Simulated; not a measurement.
# Calculated records

**1T-TiSTe bilayer (AA) in a perpendicular field**

The cell holds 6 atoms: 2 Te, 2 Ti and 2 S. Its edges and angles: a = 3.594 Å, b = 3.594 Å, c = 27.464 Å, α = 90.0°, β = 90.0°, γ = 120.0°. Regions: layer 1: 1T-TiSTe, 3 atoms (1 Te, 1 Ti and 1 S); layer 2: 1T-TiSTe, 3 atoms (1 Te, 1 Ti and 1 S). Vacuum lies along c.

```xyz
6
Lattice="3.5944 0.0000 0.0000 -1.7972 3.1129 0.0000 0.0000 0.0000 27.4643" Properties=species:S:1:pos:R:3
Te    1.7972    1.0376    9.0000
Ti    0.0000    0.0000   10.8667
S     0.0000    2.0752   12.0791
Te    1.7972    1.0376   15.3898
Ti    0.0000    0.0000   17.2603
S     0.0000    2.0752   18.4643
```

```yaml
method: plane-wave DFT, r2SCAN-D4, built-in PAW (and 2 further levels or steps)
program: unnamed code
settings_of_one_run: cutoff 500 eV, 18×18×1 k-mesh, smearing width 0.05 eV, 2 layers, stack 1T-TiSTe bilayer (AA), PAW set soft 2
cost: 11 runs, 8.6 min in all on 4 threads of Intel Xeon Platinum 8375C at 2.90GHz (Ice Lake), shared host (the runs of this entry)
notes: The program’s warnings: xc potential rough in thin density. There is no gap over 0.03 eV, with or without the field. The main runs have no spin polarisation; a magnetic state could lie lower and would change these results. Spin-orbit coupling is left out, which matters for the bands of elements this heavy.
gap_without_field: none
work_function_upper_face: 5.14 eV
step_between_the_vacuum_levels: 0.388 eV
equivalent_conductor_thickness_atoms_held: 11.6 Å
equivalent_conductor_thickness_atoms_relaxed: 11.6 Å
```

The induced dipole equals that of a perfect conductor 11.58 Å thick, while the outer atoms lie 9.46 Å apart. The two faces differ: the vacuum level above lies 0.39 eV higher than the one below.

[Logs are printed without paths, hosts, clocks, repeated set-up lines and the standing remarks that a program may print on its own settings, such as how far it seeks lower states.]

[Hosts, paths, dates, database ids (printed as entryN), source tags and the programs' standing remarks are cut or masked in the printed files.]

[Maps of the electrostatic potential energy from the program leave out the sawtooth potential of an applied field or a dipole correction, so their vacuum need not be flat; planar profiles and work functions include it.]
